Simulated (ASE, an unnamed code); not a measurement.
## 60-degree dislocation dipole in AlN (shuffle set) (120 atoms): cost and accuracy of settings

Aim: see how far forces, energy and pressure of 60-degree dislocation dipole in AlN (shuffle set) (120 atoms) move when the settings change, and what each change costs. A setting counts as converged where the r.m.s. difference of forces stays under 1 % of the r.m.s. force.

Calculated with the unnamed code; Kohn-Sham DFT, PBE, PAW (set soft_2), plane waves.

## Step 1: Starting point

The cell holds 120 atoms: 60 Al and 60 N. Its edges and angles: a = 26.822 Å, b = 15.252 Å, c = 3.097 Å, α = 92.9°, β = 90.0°, γ = 85.0°. It derives from AlN (zinc-blende). Zinc-blende AlN (a = 4.38 Å), x, y, z along [11-2], [111], [1-10], 5 x 2 x 1 period; two opposite 60-degree dislocations along z, half a cell apart on one glide plane, laid by the isotropic elastic field summed over images, cell tilted by half the Burgers vector; not relaxed, displaced by a Gaussian of 0.02 Å.

Limits known from the start: The cell is under 6 Å thick along one periodic direction, so every atom has periodic images of itself close by, which move with it. The host structure and its lattice constant were typed by rule, without a check against the phase diagram.

## Step 2: Plane-wave single point

The first run fixes the reference, at a cutoff of 420 eV.

The input, input.yaml:

```yaml
crystal:
  lattice:
    - [26.82191, 0.0, 0.0]
    - [1.3411, 15.17277, -0.77425]
    - [0.0, 0.0, 3.09713]
  atoms:
    - { symbol: Al, position: [0.88946, 0.00702, 0.58687] }
    - { symbol: "N", position: [0.88259, 0.13397, 0.58786] }
    - { symbol: Al, position: [0.95114, 0.16211, 0.60175] }
    - { symbol: "N", position: [0.94702, 0.28948, 0.59153] }
    - { symbol: Al, position: [0.788, 0.01878, 0.09411] }
    - { symbol: "N", position: [0.78147, 0.14406, 0.10604] }
    - { symbol: Al, position: [0.84796, 0.18019, 0.10335] }
    - { symbol: "N", position: [0.84454, 0.30552, 0.12511] }
    - { symbol: Al, position: [0.91345, 0.33339, 0.10761] }
    - { symbol: "N", position: [0.91412, 0.45663, 0.1069] }
    - { symbol: Al, position: [0.68823, 0.017, 0.57366] }
    - { symbol: "N", position: [0.68136, 0.14163, 0.61927] }
    - { symbol: Al, position: [0.74582, 0.18777, 0.63586] }
    - { symbol: "N", position: [0.74092, 0.31484, 0.65006] }
    - { symbol: Al, position: [0.80701, 0.35351, 0.63582] }
    - { symbol: "N", position: [0.80679, 0.47418, 0.64467] }
    - { symbol: Al, position: [0.88206, 0.50307, 0.60591] }
    - { symbol: "N", position: [0.89001, 0.62575, 0.58371] }
    - { symbol: Al, position: [0.95704, 0.66164, 0.59137] }
    - { symbol: "N", position: [0.95978, 0.78757, 0.58803] }
    - { symbol: Al, position: [0.58938, 0.00559, 0.07304] }
    - { symbol: "N", position: [0.58174, 0.12958, 0.12138] }
    - { symbol: Al, position: [0.64689, 0.18268, 0.15117] }
    - { symbol: "N", position: [0.63715, 0.30393, 0.1828] }
    - { symbol: Al, position: [0.70404, 0.35805, 0.18437] }
    - { symbol: "N", position: [0.69407, 0.48526, 0.23998] }
    - { symbol: Al, position: [0.77094, 0.52392, 0.14426] }
    - { symbol: "N", position: [0.79915, 0.64814, 0.05775] }
    - { symbol: Al, position: [0.86084, 0.6756, 0.07211] }
    - { symbol: "N", position: [0.86195, 0.80411, 0.07911] }
    - { symbol: Al, position: [0.9268, 0.83505, 0.07903] }
    - { symbol: "N", position: [0.92248, 0.96115, 0.08801] }
    - { symbol: Al, position: [0.49093, 0.98621, 0.55943] }
    - { symbol: "N", position: [0.48316, 0.11056, 0.62646] }
    - { symbol: Al, position: [0.54616, 0.16555, 0.6326] }
    - { symbol: "N", position: [0.53611, 0.29009, 0.69104] }
    - { symbol: Al, position: [0.60018, 0.34152, 0.70273] }
    - { symbol: "N", position: [0.58656, 0.46426, 0.77336] }
    - { symbol: Al, position: [0.65202, 0.51359, 0.78872] }
    - { symbol: "N", position: [0.71799, 0.64178, 0.41007] }
    - { symbol: Al, position: [0.77073, 0.6976, 0.51751] }
    - { symbol: "N", position: [0.76665, 0.81406, 0.54263] }
    - { symbol: Al, position: [0.82951, 0.85154, 0.55882] }
    - { symbol: "N", position: [0.82402, 0.97493, 0.57843] }
    - { symbol: Al, position: [0.39068, 0.96955, 0.06678] }
    - { symbol: "N", position: [0.3834, 0.09451, 0.10477] }
    - { symbol: Al, position: [0.44733, 0.14693, 0.1341] }
    - { symbol: "N", position: [0.43659, 0.27358, 0.19848] }
    - { symbol: Al, position: [0.49897, 0.32523, 0.21822] }
    - { symbol: "N", position: [0.48465, 0.44972, 0.28808] }
    - { symbol: Al, position: [0.54581, 0.49593, 0.31222] }
    - { symbol: "N", position: [0.62827, 0.62472, 0.8816] }
    - { symbol: Al, position: [0.68282, 0.67701, 0.92223] }
    - { symbol: "N", position: [0.66864, 0.80489, 0.98415] }
    - { symbol: Al, position: [0.73072, 0.85537, 0.03509] }
    - { symbol: "N", position: [0.72377, 0.97977, 0.07096] }
    - { symbol: Al, position: [0.29338, 0.95486, 0.56026] }
    - { symbol: "N", position: [0.28557, 0.0857, 0.60189] }
    - { symbol: Al, position: [0.34859, 0.13026, 0.63351] }
    - { symbol: "N", position: [0.34002, 0.25654, 0.6743] }
    - { symbol: Al, position: [0.39948, 0.30944, 0.71325] }
    - { symbol: "N", position: [0.38687, 0.43618, 0.77341] }
    - { symbol: Al, position: [0.44592, 0.48718, 0.80774] }
    - { symbol: "N", position: [0.52813, 0.6134, 0.37921] }
    - { symbol: Al, position: [0.58983, 0.66356, 0.40772] }
    - { symbol: "N", position: [0.57271, 0.7895, 0.47291] }
    - { symbol: Al, position: [0.6349, 0.8434, 0.49895] }
    - { symbol: "N", position: [0.62618, 0.96683, 0.56747] }
    - { symbol: Al, position: [0.19023, 0.95681, 0.0625] }
    - { symbol: "N", position: [0.18481, 0.08266, 0.10711] }
    - { symbol: Al, position: [0.24969, 0.12075, 0.11694] }
    - { symbol: "N", position: [0.24331, 0.24326, 0.14711] }
    - { symbol: Al, position: [0.306, 0.29146, 0.19255] }
    - { symbol: "N", position: [0.2934, 0.42152, 0.25373] }
    - { symbol: Al, position: [0.34901, 0.47452, 0.29021] }
    - { symbol: "N", position: [0.42903, 0.59866, 0.87652] }
    - { symbol: Al, position: [0.48879, 0.64884, 0.90089] }
    - { symbol: "N", position: [0.47504, 0.77364, 0.97719] }
    [... 36 atom lines left out ...]
    - { symbol: Al, position: [0.0577, 0.64831, 0.08144] }
    - { symbol: "N", position: [0.06009, 0.77104, 0.07644] }
    - { symbol: Al, position: [0.12926, 0.79973, 0.07337] }
    - { symbol: "N", position: [0.12589, 0.92547, 0.081] }
    - { symbol: Al, position: [0.02536, 0.81739, 0.58154] }
    - { symbol: "N", position: [0.02339, 0.94222, 0.58024] }
kpoints:
  mp_grid: { grid: [1, 1, 5] }
hamiltonian:
  xc: pbe
scf:
  occupations: { method: gaussian, width: 0.025 }
output:
  forces: true
  stress: true
  populations: true
  dos:
    method: { smearing: { sigma: 0.1 } }
    de: 0.1
    projected: { site_lists: { Al: [Al], "N": ["N"] } }
  eigenvalues: true
  write_density: true
  write_potential: true
  volumetric_format: npy
```

Launch:

```console
$ dft run input.yaml --threads 4 --pin off --max-ram 8192MiB --backend cpu --events-out ev --progress --plain --runs-dir out
```

Numbers of over 12 decimals in the logs are rounded to 6 here.

The program printed:

```text
Engine: dft, x86_64-unknown-linux-gnu
Pseudopotentials: kind: paw
Pseudopotential: Al, paw, valence charge 3, recommended cutoff 420 eV (normal), Al.paw
Pseudopotential: N, paw, valence charge 5, recommended cutoff 420 eV (normal), N.paw
[... 5 lines on functional and potentials left out ...]
Crystal: 120 atoms, lattice volume = 1260.416 Å³
Basis set: ecut = 420 eV, 24609 PW (Γ), exchange–correlation on 360×216×48 points (8 copies of the dense FFT grid, shifted against one another)
Bands: 360, of which v1, the nominal top of the filled ones, is band 240 counted from 1 (239 counted from 0)
Symmetry: 1 space group operations
Space group: P1 (ITA 1), of the structure as read, at distance tolerance 1.1e-4 Å
k-points: 3 of 5 (time reversal used)
[... 5 lines on functional and potentials left out ...]
Initial density: superposition of atomic densities (neutral atoms: chi_scale 0, normalization atom), corrected by the library's trained network
Initial wavefunctions: pseudopotential atomic-orbital guess
Functional: x = pbe(κ = 0.804, μ = 0.219515), c = pbe(β = 0.066725)
SCF iter   1: F=—  HF=-55436.557865 eV  |F-HF|=—  |Δ(HF+E_count)|=         —  Δρ=4.28e-3  dr2=4.29e0  ethr=1.77e-3  ⟨swp⟩=6.0  Hψ=4922  notcnv=0  defer=169
preconditioner: auto → Resta (q_TF=auto, 2.323 Å⁻¹)  ε∞=4.1  [insulator: Δε(μ)=1.128 eV  Ē_g=12.929 eV  σ=0.025 eV  W_gap=1.00  n_scr=250 (ndim 8)  ℏωp=22.9 eV  f_vac=0.000  D(μ)=0.00/eV (n_scr^D=0)  ε∞_Penn≈4.1]
SCF iter   2: F=—  HF=-55436.224290 eV  |F-HF|=—  |Δ(HF+E_count)|=   3.34e-1  Δρ=3.09e-3  dr2=2.75e0  ethr=8.94e-4  ⟨swp⟩=1.0  Hψ=1242  notcnv=0  defer=186
SCF iter   3: F=—  HF=-55437.438990 eV  |F-HF|=—  |Δ(HF+E_count)|=    1.21e0  Δρ=2.26e-2  dr2=5.21e1  ethr=5.73e-4  ⟨swp⟩=2.3  Hψ=2201  notcnv=0  defer=342  recentre
SCF iter   4: F=—  HF=-55436.695655 eV  |F-HF|=—  |Δ(HF+E_count)|=   7.43e-1  Δρ=5.69e-3  dr2=4.80e0  ethr=5.73e-4  ⟨swp⟩=2.0  Hψ=1271  notcnv=0  defer=196
SCF iter   5: F=—  HF=-55436.522089 eV  |F-HF|=—  |Δ(HF+E_count)|=   1.74e-1  Δρ=5.83e-3  dr2=3.98e0  ethr=5.73e-4  ⟨swp⟩=1.0  Hψ=1242  notcnv=0  defer=214
SCF iter   6: F=—  HF=-55436.246945 eV  |F-HF|=—  |Δ(HF+E_count)|=   2.75e-1  Δρ=4.88e-3  dr2=2.78e0  ethr=5.73e-4  ⟨swp⟩=2.0  Hψ=754  notcnv=0  defer=214
SCF iter   7: F=—  HF=-55436.075292 eV  |F-HF|=—  |Δ(HF+E_count)|=   1.72e-1  Δρ=4.12e-3  dr2=2.01e0  ethr=5.73e-4  ⟨swp⟩=1.3  Hψ=1244  notcnv=0  defer=281
SCF iter   8: F=—  HF=-55436.137350 eV  |F-HF|=—  |Δ(HF+E_count)|=   6.21e-2  Δρ=1.01e-2  dr2=1.08e1  ethr=4.19e-4  ⟨swp⟩=2.0  Hψ=759  notcnv=0  defer=331  recentre
SCF iter   9: F=—  HF=-55436.106864 eV  |F-HF|=—  |Δ(HF+E_count)|=   3.05e-2  Δρ=8.21e-3  dr2=7.11e0  ethr=4.19e-4  ⟨swp⟩=1.3  Hψ=1245  notcnv=0  defer=336
SCF iter  10: F=—  HF=-55436.044530 eV  |F-HF|=—  |Δ(HF+E_count)|=   6.23e-2  Δρ=4.00e-3  dr2=1.85e0  ethr=4.19e-4  ⟨swp⟩=1.7  Hψ=754  notcnv=0  defer=336
[...]
SCF iter  15: F=—  HF=-55435.999470 eV  |F-HF|=—  |Δ(HF+E_count)|=   3.68e-3  Δρ=2.89e-4  dr2=3.79e-3  ethr=9.76e-5  ⟨swp⟩=1.0  Hψ=744  notcnv=0  defer=336
SCF iter  16: F=—  HF=-55435.999704 eV  |F-HF|=—  |Δ(HF+E_count)|=   2.34e-4  Δρ=7.61e-4  dr2=5.77e-2  ethr=7.89e-7  ⟨swp⟩=2.0  Hψ=1286  notcnv=0  defer=336
SCF iter  17: F=—  HF=-55435.999328 eV  |F-HF|=—  |Δ(HF+E_count)|=   3.76e-4  Δρ=2.31e-4  dr2=4.27e-3  ethr=7.89e-7  ⟨swp⟩=1.0  Hψ=744  notcnv=0  defer=336
SCF iter  18: F=—  HF=-55435.999385 eV  |F-HF|=—  |Δ(HF+E_count)|=   5.75e-5  Δρ=4.11e-4  dr2=1.83e-2  ethr=7.89e-7  ⟨swp⟩=1.0  Hψ=744  notcnv=0  defer=336  recentre
SCF iter  19: F=—  HF=-55435.999268 eV  |F-HF|=—  |Δ(HF+E_count)|=   1.18e-4  Δρ=9.53e-5  dr2=7.94e-4  ethr=7.89e-7  ⟨swp⟩=1.0  Hψ=744  notcnv=0  defer=336
SCF iter  20: F=—  HF=-55435.999279 eV  |F-HF|=—  |Δ(HF+E_count)|=   1.14e-5  Δρ=5.49e-5  dr2=3.10e-4  ethr=1.65e-7  ⟨swp⟩=1.0  Hψ=744  notcnv=0  defer=336
SCF iter  21: F=—  HF=-55435.999260 eV  |F-HF|=—  |Δ(HF+E_count)|=   1.93e-5  Δρ=7.36e-6  dr2=9.32e-7  ethr=6.46e-8  ⟨swp⟩=1.0  Hψ=744  notcnv=0  defer=336
SCF iter  22: F=—  HF=-55435.999575 eV  |F-HF|=—  |Δ(HF+E_count)|=   3.15e-4  Δρ=9.39e-6  dr2=1.49e-6  ethr=1.94e-10  ⟨swp⟩=3.7  Hψ=2001  notcnv=0  defer=336
SCF iter  23: F=—  HF=-55435.999575 eV  |F-HF|=—  |Δ(HF+E_count)|=   4.99e-8  Δρ=2.22e-6  dr2=1.29e-7  ethr=1.94e-10  ⟨swp⟩=2.0  Hψ=1206  notcnv=0  defer=336
SCF iter  24: F=-55435.999575 eV  HF=-55435.999575 eV  |F-HF|=1.16e-8  |Δ(HF+E_count)|=   7.17e-9  Δρ=8.06e-7  dr2=1.43e-8  ethr=2.08e-11  ⟨swp⟩=21.0  Hψ=9094  notcnv=0
SCF 1 converged in 24 iterations: F = -55435.999575 eV  dr2 = 1.43e-8
  greatest PAW one-centre occupation: 0.804 electrons in one spin orbital (limit 2), on the N atom at site 39 (counted from 0), in its partial waves of l = 0
SCF converged after 24 iterations
Free energy (F): -55435.999575 eV
Harris-Foulkes:  -55435.999575 eV  (|F-HF|=1.16e-8)
Internal energy: -55435.991968 eV  (E = F + TS)
E sigma→0 (E₀):  -55435.995771 eV
Entropy (-TS):   -0.007607 eV (-0.063 meV/atom)
Fermi energy:    8.658377 eV
--- Per-component energies (eV) ---
  E_band       = 900.732140
  E_kinetic    = 9554.484616
  E_local      = -13631.578327  (includes V_loc(G=0)·N_el)
  E_nonlocal   = 3335.865545
  E_hartree    = 4753.815871
  E_xc         = -6104.470960
  E_vxc        = -6469.877611  (∫ρ·V_xc dr)
  E_paw        = -35710.006013  (= ΣΔE_a)
  E_vpaw       = -1395.798186  (= ΣTr[D̂ρ^β])
  E_aug_tail   = 0.005824  (compensation charges beyond the density's cutoff)
  E_ewald      = -17634.108524
  E_smearing   = -0.007607  (= −TS)
  E_closure    = 0.000000  (closes the sum)
  Σ components = -55435.999575   (vs F -55435.999575, Δ=0.00e0)
--- Forces (eV/Å), atoms counted from 1 ---
  atom   1  Al    -0.72137887     0.67687260     0.34479620
  atom   2  N      0.95442747    -0.41398012     0.43633318
  atom   3  Al    -0.89165957     0.44384766    -0.18102795
  atom   4  N      1.16244305    -0.80211634     0.60873996
  atom   5  Al     0.35910980     0.14658038    -0.29254961
  atom   6  N      0.21760471    -0.02158111     0.71338849
  atom   7  Al    -0.26628764     0.21660641    -0.07906545
  atom   8  N      0.07793971    -0.05066758    -0.09840725
  atom   9  Al    -1.09788488     0.05573401    -0.24565868
  atom  10  N      0.82346456    -0.09300672    -0.64330591
  atom  11  Al     0.01996339     0.23664273     0.43200172
  atom  12  N      0.30927361     0.08471697     0.86860406
  atom  13  Al     0.09877475     0.09887031    -0.69561977
  atom  14  N     -0.16381937    -0.44287480     0.81721372
[...]
atom 119  Al     0.33517097     0.29608290     0.11928312
  atom 120  N     -0.38572912     0.21885475     0.00563276
  max |Σ_I F_I| component: 7.79e-5 eV/Å
--- Stress (GPa, compression-positive) ---
        4.984258       0.860366       0.326377
        0.860397       6.825918       1.638411
        0.326380       1.638406       4.147699
  P = ⅓ Tr σ = 5.3193 GPa (53.193 kbar)
--- Band table (eV) ---
  k-point 0: bands = ["-9.1753", "-8.5649", "-8.2556", "-8.1172", [... 344 levels ...], "17.4392", "17.4408", "17.5030", "17.5135", "17.5413", "17.6407", "17.6611", "17.6685", "17.6747", "17.7158", "17.7922", "17.8272"]
  k-point 1: bands = ["-8.8265", "-8.2516", "-7.9047", "-7.7728", [... 344 levels ...], "17.3597", "17.4055", "17.4219", "17.4642", "17.4840", "17.5177", "17.5393", "17.5734", "17.5990", "17.6176", "17.6611", "17.6822"]
  k-point 2: bands = ["-8.0167", "-7.6574", "-7.0744", "-7.0249", [... 344 levels ...], "17.0732", "17.1258", "17.1524", "17.1852", "17.1921", "17.2717", "17.3178", "17.3471", "17.4004", "17.4245", "17.4621", "17.5408"]
--- Löwdin populations: 120 sites ---
  site symbol       q [e]
     0     Al      1.9243
     1      N      5.9953
     2     Al      1.9447
[...]
119      N      6.0009
  spilling = 0.007818 (of n_electrons = 480.000000)
```

Wall time 79 s (4 threads of Intel Xeon 6975P-C (Granite Rapids), shared host); peak memory 5.3 GiB; 5.1 min of CPU time.

In the SCF lines HF is the Harris–Foulkes energy and dr2 the Hartree energy of the density residual, in eV; the loop may stop once dr2 is under the threshold and the program's other checks hold. Hψ counts applications of the Hamiltonian.

Read from the output:

```
free energy                             : -55435.9996 eV
free energy per atom                    : -461.9667 eV/atom
SCF cycles                              : 24
pressure                                : 5.319 GPa
r.m.s. force component                  : 0.9249 eV/Å
longest force                           : 4.384 eV/Å
Fermi energy                            : 8.658 eV
levels partly filled by over 2 per cent : 2
spilling of the projection              : 0.007818
```

The r.m.s. force component of 0.92 eV/Å and the pressure of 5.3 GPa set the scale for the differences below.

## Step 3: Cutoff 200 eV

A lower cutoff means fewer plane waves; the question is what that does to the forces. It goes from 420 to 200 eV.

input.yaml, the sections that differ from step 2:

```yaml
output:
  forces: true
  stress: true
  populations: true
  dos:
    method: { smearing: { sigma: 0.15 } }
    de: 0.1
    projected: { site_lists: { Al: [Al], "N": ["N"] } }
  eigenvalues: true
basis:
  ecutwfc: "200 eV"
# crystal, kpoints, hamiltonian, scf: as in step 2
```

The program printed:

```text
Warning: basis.ecutwfc = 200 eV is below the records' recommended 420 eV, and the density's cutoff is lower with it unless basis.ecutrho_ratio is high enough to keep the records' density cutoff: compare with a run at a higher cutoff
[...]
Crystal: 120 atoms, lattice volume = 1260.416 Å³
Basis set: ecut = 200 eV, 8167 PW (Γ), exchange–correlation on 250×144×30 points (8 copies of the dense FFT grid, shifted against one another)
Bands: 360, of which v1, the nominal top of the filled ones, is band 240 counted from 1 (239 counted from 0)
Symmetry: 1 space group operations
[...]
k-points: 3 of 5 (time reversal used)
[...]
SCF iter   1: F=—  HF=-55224.609924 eV  |F-HF|=—  |Δ(HF+E_count)|=         —  Δρ=7.01e-2  dr2=3.38e1  ethr=1.77e-3  ⟨swp⟩=6.0  Hψ=4773  notcnv=0  defer=168
[...]
SCF iter  21: F=-55215.651770 eV  HF=-55215.651770 eV  |F-HF|=1.37e-8  |Δ(HF+E_count)|=   3.93e-8  Δρ=1.43e-6  dr2=2.58e-8  ethr=2.08e-11  ⟨swp⟩=17.3  Hψ=7463  notcnv=0
SCF 1 converged in 21 iterations: F = -55215.651770 eV  dr2 = 2.58e-8
[...]
SCF converged after 21 iterations
Free energy (F): -55215.651770 eV
[...]
Internal energy: -55215.640788 eV  (E = F + TS)
E sigma→0 (E₀):  -55215.646279 eV
Entropy (-TS):   -0.010982 eV (-0.092 meV/atom)
Fermi energy:    8.846353 eV
[...]
--- Forces (eV/Å), atoms counted from 1 ---
  atom   1  Al    -0.60475754     0.69163419     0.37105565
  atom   2  N      0.91943764    -0.37576599     0.43075352
  atom   3  Al    -0.82855108     0.45713813    -0.12309642
  atom   4  N      1.12881433    -0.83470222     0.53559678
  atom   5  Al     0.37621467     0.15820325    -0.26832133
  atom   6  N      0.18792142     0.03779800     0.75333460
  atom   7  Al    -0.22794291     0.21242892    -0.08188481
  atom   8  N      0.03901016     0.00780856    -0.09782323
  atom   9  Al    -1.08930020    -0.01098902    -0.22064852
  atom  10  N      0.80153887    -0.03850560    -0.67225235
  atom  11  Al    -0.00011312     0.25101092     0.39569106
  atom  12  N      0.27971344     0.10692260     0.86321806
  atom  13  Al     0.09833028     0.14022773    -0.71032387
  atom  14  N     -0.18409646    -0.41532517     0.91458626
[...]
atom 119  Al     0.35884124     0.29378658     0.14717453
  atom 120  N     -0.43059603     0.21122557    -0.04590720
  max |Σ_I F_I| component: 1.03e-3 eV/Å
--- Stress (GPa, compression-positive) ---
       16.207621       0.526138       0.269956
        0.526167      18.139886       1.355446
        0.269963       1.355445      17.091995
  P = ⅓ Tr σ = 17.1465 GPa (171.465 kbar)
--- Band table (eV) ---
[...]
--- Löwdin populations: 120 sites ---
  site symbol       q [e]
     0     Al      1.8912
     1      N      6.0310
     2     Al      1.9132
[...]
119      N      6.0365
  spilling = 0.007277 (of n_electrons = 480.000000)
```

Run time: 35 s. Hardware: 4 threads; peak memory 2.3 GiB; 2.3 min of CPU time.

The program notes that the cutoff lies under the one recommended for these potentials.

Forces differ from the reference by 136 meV/Å r.m.s., 15 % of their size, far over a tolerance of 1 %; the energy by +1836 meV/atom and the pressure by +12 GPa. The setting is coarser than the default on purpose.

[end of part 1 of 3]

[Logs are printed without paths, hosts, clocks, repeated set-up lines and the standing remarks that a program may print on its own settings, such as how far it seeks lower states.]

[Hosts, paths, dates, database ids (printed as entryN), source tags and the programs' standing remarks are cut or masked in the printed files.]
